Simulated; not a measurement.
Stack of Ti2CO2 MXene under W2CF2 MXene, upper layer turned by 180° in a perpendicular field. The cell holds 10 atoms: 2 O, 2 Ti, 2 C, 2 F and 2 W. Its edges and angles: a = 3.046 Å, b = 3.046 Å, c = 29.718 Å, α = 90.0°, β = 90.0°, γ = 120.0°. Regions: layer 1: Ti2CO2 MXene, 5 atoms (2 O, 2 Ti and 1 C); layer 2: W2CF2 MXene, 5 atoms (2 F, 2 W and 1 C). Vacuum lies along c. The calculation used plane-wave DFT, PBEsol-D3(BJ), built-in PAW (and 3 further levels or steps), with cutoff 420 eV, 18×18×1 k-mesh, smearing width 0.02585 eV, 2 layers, stack of Ti2CO2 MXene under W2CF2 MXene, upper layer turned by 180°, PAW set soft 2 in one of its runs. The gap without field is none, the work function, upper face is 5.17 eV and the step between the vacuum levels is -0.255 eV. The equivalent conductor thickness, atoms held is 12.4 Å and the equivalent conductor thickness, atoms relaxed is 13.0 Å. It took 11 runs, 7.8 min in all on 8 threads of AMD EPYC 7B13 (Zen 3), shared host (the runs of this entry). The induced dipole equals that of a perfect conductor 12.40 Å thick, while the outer atoms lie 11.72 Å apart. The two faces differ: the vacuum level above lies 0.25 eV lower than the one below. The program's warnings: xc potential rough in thin density. There is no gap over 0.03 eV, with or without the field. The first relaxation ran with spin and lost its moment, and the later runs have none; other magnetic states were not tried. Spin-orbit coupling is left out, which matters for the bands of elements this heavy. The MXene's terminations sit over the metal atoms of its far layer; the site over carbon or nitrogen, which some compounds prefer, was not run.

[Hosts, paths, dates, database ids (printed as entryN), source tags and the programs' standing remarks are cut or masked in the printed files.]

[Maps of the electrostatic potential energy from the program leave out the sawtooth potential of an applied field or a dipole correction, so their vacuum need not be flat; planar profiles and work functions include it.]
